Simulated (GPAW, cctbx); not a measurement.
## How far are the atoms of YZrNb from free atoms?

Question: by how much does bonding change the X-ray structure factors of YZrNb, and what does a routine refinement make of it?

The cell comes from substitution in a known structure type and wasn't matched to any measured phase. All numbers below are calculated.

### 1. Relax the structure

The density hangs on the geometry, so cell and atoms are relaxed first, with the symmetry held. The cutoff is set higher than for the density because stress converges slowly with plane waves.

Settings: GPAW 26.7.0, PBE, 570 eV, 5×5×5 k-points, Fermi–Dirac width 0.1 eV, BFGS to 0.03 eV/Å.

```text
cell
1.0
     0.000000000   -4.136000000    0.000000000
     4.136000000    0.000000000    0.000000000
    -2.068000000    2.068000000    7.833500000
Nb Zr Y
2 2 2
Direct
0.866400000 0.866400000 0.732800000
0.133600000 0.133600000 0.267200000
0.500000000 0.000000000 0.000000000
0.000000000 0.500000000 0.000000000
0.676300000 0.676300000 0.352600000
0.323700000 0.323700000 0.647400000
```

```console
$ OMP_NUM_THREADS=1 mpirun -n 4 gpaw python run.py > gpaw.log
```

```text
BFGS:    0      -42.495223        1.242840
BFGS:    1      -42.576468        1.151857
BFGS:    2      -43.022464        0.444317
BFGS:    3      -43.106433        0.103469
...
BFGS:   11      -43.119079        0.079710
BFGS:   12      -43.120324        0.041415
BFGS:   13      -43.120948        0.016655
cell  4.3622 4.3622 8.5246  104.82 104.82 90.00
volume 151.224 A^3, largest force 0.016 eV/A, largest stress 0.06 GPa
```

The cell moved far, while the k-mesh and basis were chosen for the start, so the final shape may be somewhat biased.

After 13 steps the volume has changed by +12.9 % and the energy by -0.626 eV; the largest stress left is 0.06 GPa. It took 17 min on 4 cores of Arm Neoverse V1 (shared host), peak memory 1.9 GiB.

Relaxed structure: I4/mmm (no. 139), a = 4.3622 Å, b = 4.3622 Å, c = 15.8940 Å, α = 90.00°, β = 90.00°, γ = 90.00°.

| atom | mult. | x | y | z |
| --- | --- | --- | --- | --- |
| Nb1 | 4 | 1/2 | 1/2 | 0.3808 |
| Zr1 | 4 | 0 | 1/2 | 0 |
| Y1 | 4 | 1/2 | 1/2 | 0.1748 |

### 2. Density and charge transfer

X-rays see the whole electron density, so the PAW density is rebuilt with its core regions. Subtracting spherical free atoms from the same code cancels the cores and leaves the deformation density Δρ, the part due to bonding.

Settings: PBE, 450 eV, 6×6×6 k-points, Fermi–Dirac width 0.1 eV; primitive cell of 6 atoms.

```console
$ OMP_NUM_THREADS=1 mpirun -n 4 gpaw python run.py > gpaw.log
```

```text
|iter:   1|       0s |  -46.691822 | +0.09 |       |
|iter:   2|       6s |  -44.399232 | -0.87 | -1.00 |
|iter:   3|      12s |  -43.312305 | -0.84 | -1.20 |
...
|iter:  13|      72s |  -42.885013c| -6.70 | -5.60c|
|iter:  14|      78s |  -42.885013c| -7.21 | -5.96c|
|iter:  15|      83s |  -42.885013c| -7.57c| -6.25c|
```

```text
gpts.py:43: UserWarning: Initial realspace grid (24,24,42) inconsistent with symmetries.
gpts.py:43: UserWarning: Initial realspace grid (24,24,42) inconsistent with symmetries.
gpts.py:43: UserWarning: Initial realspace grid (24,24,42) inconsistent with symmetries.
gpts.py:43: UserWarning: Initial realspace grid (24,24,42) inconsistent with symmetries.
gpts.py:70: UserWarning: Using symmetrized grid: (42,42,42).
gpts.py:70: UserWarning: Using symmetrized grid: (42,42,42).
gpts.py:70: UserWarning: Using symmetrized grid: (42,42,42).
gpts.py:70: UserWarning: Using symmetrized grid: (42,42,42).
grid (84, 84, 84)  electrons 240.000  moved by bonding 1.413 e
deformation density beyond 0.5 A of the nuclei: max 0.062, min -0.184 e/A^3
atom        x       y       z   Voronoi charge  moment
Nb1    0.8808  0.8808  0.7617     -0.003       0.00
Nb2    0.1192  0.1192  0.2383     -0.003       0.00
Zr3    0.5000  0.0000  0.0000     -0.085       0.00
Zr4    0.0000  0.5000  0.0000     -0.085       0.00
Y 5    0.6748  0.6748  0.3495      0.088       0.00
Y 6    0.3252  0.3252  0.6505      0.088       0.00
mean inner potential of superposed free atoms 21.737 V
total magnetic moment 0.000 muB
```

Deformation density in a plane through the shortest contact of the Nb atom at the origin, in 0.01 e/Å³ (clipped at ±99); x from -1.6 to 4.5 Å, y from 2.4 down to -2.4 Å:

```text
 -3  -2   0   0  -2  -4  -4   .  -3  -4  -3   0   0  -2  -4  -2
 -2  -1   1   2   1   1   3  -3   0  -2  -1   1   1  -1  -2  -2
 -2   0   3   4   4   4   3   1   0   0   1   1   0   0   1   1
 -1   1   2   3   2   3   4   4   3   1   0  -2  -3  -1   2   3
  1   1  -2  -5  -6  -4   2   5   4   0  -1  -2  -5  -2   3   4
  1   0  -5  -4   .  -7  -3   4   3   1  -3   .  -5   1   3   4
  1  -1  -2   .   .   .  -6   3   3   3   .   .   .   3   3   3
  1   0  -3   2   .  -8  -4   4   3   1  -4   .  -3   0   3   4
  1   1  -2  -3  -4  -5   1   4   3  -1  -5  -3  -1   0   3   5
  1   1   1   0  -1   0   3   3   2   0  -3  -2  -1   1   2   4
  0   1   1   1   1   1   1   1   1   0   0   1   1   0   0   1
  0   1   1   1   0  -1  -1  -2  -2  -1   1   1   0  -2   0  -3
  0   0   0  -1  -2  -3  -1  -2  -4  -2   0   0  -2  -4  -3   .
```

Atoms in or within 0.15 Å of the plane: Nb (0.0, 0.0), Zr (2.9, 0.0) Å. Dots mark points within about 0.45 Å of a nucleus; large values next to them are atomic features.

Zr gains most (-0.09 e) and Y loses most (+0.09 e), which isn't the order of electronegativity: valence and coordination count too, and Voronoi cells cut space at the midplane whatever the atoms' sizes. Along the shortest contact from the Nb atom at the map's origin, Nb–Zr at 2.89 Å, Δρ is +0.04 e/Å³ at the midpoint: little piles up between the atoms, as is usual in a metallic crystal, which this run finds. At the midpoints of other shortest contacts it is +0.01 (Zr–Zr, 3.08 Å) and +0.01 (Nb–Y, 3.21 Å) e/Å³. Point values carry grid noise of about 0.01 e/Å³. The run needed 15 iterations, 1.8 min.

### 3. From the density to structure factors

The Fourier components of Δρ, added to those of the free atoms, give the static X-ray structure factors; the Mott–Bethe relation turns them into the Fourier components V of the potential that fast electrons feel.

```text
static structure factors of the conventional cell: F in electrons, V (Mott-Bethe) in volts
   h  k  l      d  |F| table  |F| free   |F| DFT   change   |V| free  |V| DFT  change %
   0  0  2  7.9470    77.518    77.525    78.147    0.623     3.050    2.454    -19.5
   1  0  1  4.2066    44.579    44.416    44.451    0.035     1.259    1.249     -0.7
   0  0  4  3.9735    46.243    46.066    45.928   -0.138     1.261    1.294      2.6
   1  0  3  3.3676    42.849    42.986    43.457    0.471     1.492    1.411     -5.4
   1  1  0  3.0845   133.722   133.685   132.748   -0.936     3.794    3.929      3.6
   1  1  2  2.8755   194.884   194.885   194.493   -0.392     5.564    5.613      0.9
   0  0  6  2.6490   217.612   217.520   216.610   -0.910     5.898    5.995      1.6
   1  0  5  2.5690   194.050   193.942   193.141   -0.801     5.072    5.152      1.6
   1  1  4  2.4366   289.618   289.389   288.178   -1.211     7.373    7.482      1.5
   2  0  0  2.1811   361.321   360.981   359.870   -1.111     8.581    8.661      0.9
   2  0  2  2.1033    59.778    59.679    59.098   -0.581     1.410    1.449      2.8
   1  0  7  2.0141    41.422    41.376    41.292   -0.084     0.940    0.946      0.6
   1  1  6  2.0096    34.110    34.020    33.661   -0.358     0.796    0.818      2.8
   0  0  8  1.9867   139.417   139.240   138.330   -0.910     3.150    3.204      1.7
```

The largest X-ray change is -1.21 e on 114, 0.4 % of |F|. For electrons V goes as (Z − F)/g², so a change of F counts against Z − F, which is small at low angle and wherever the atoms' terms cancel: |V| of 002 moves by -19.5 % (3.05 to 2.45 V) against +0.8 % in |F|. The last three rows still change by up to 0.91 e; the table stops while the angles are still low. The tabulated Hartree–Fock atoms differ from the free DFT atoms by up to 0.34 e, so the choice of reference atom matters too.

### 4. What a spherical-atom refinement makes of it

Routine crystallography fits spherical atoms. To see the bias, intensities are simulated from tabulated atoms plus the DFT change ΔF, so that bonding alone can misfit (6962 reflections of the full sphere, merged to the counts below, to 0.45 Å, 0.5 % proportional noise plus counting noise, assumed isotropic U as listed, Δρ smeared by the mean U) and refined with cctbx over different ranges.

```
                    range  data      R1  GooF  U Nb1 (true 0.0047)  U Zr1 (true 0.0048)  U Y1 (true 0.0048)  largest shift (Å)  Δρ max, min (e/Å³)
                 all data   567  0.0038  1.00               0.0047               0.0048              0.0048             0.0002         0.34, -0.45
 low resolution, d > 0.84   109  0.0032  1.26               0.0046               0.0047              0.0047             0.0003         0.11, -0.18
     high order, d < 0.75   427  0.0041  0.93               0.0047               0.0048              0.0048             0.0000         0.34, -0.30
occupancies free, d > 0.7   174  0.0032  1.16               0.0046               0.0048              0.0048             0.0002         0.13, -0.25
```

With all data GooF is 1.00, so at this noise the bonding hardly shows; the top residual peak lies 1.83 Å from Zr and 1.83 Å from Zr. No U is off by more than 3 s.u. at low resolution. With Nb1 held at 1 and the scale free, the other occupancies refine to Zr1 1.001(0.001) and Y1 1.001(0.001), within three s.u. of full.

### 5. Answer

Bonding moves 1.41 e in the primitive cell of YZrNb and changes the structure factors of the conventional cell in the table above by at most 1.21 e (114, 0.4 %), and among reflections above 2 % of the strongest by up to 1.1 % (103). The shortest bond, Nb–Zr, has Δρ = +0.04 e/Å³ at its midpoint, with no localised bond charge. With all data GooF is 1.00, so at this noise the bonding hardly shows. Limits: static density, frozen cores, no spin–orbit coupling.

[Outputs are excerpts: Python notices, other lines and further rows are left out; steps that failed or that the build refused (PBEsol, TPSS) are not shown.]

[Logs are printed without paths, hosts, clocks, repeated set-up lines and the standing remarks that a program may print on its own settings, such as how far it seeks lower states.]
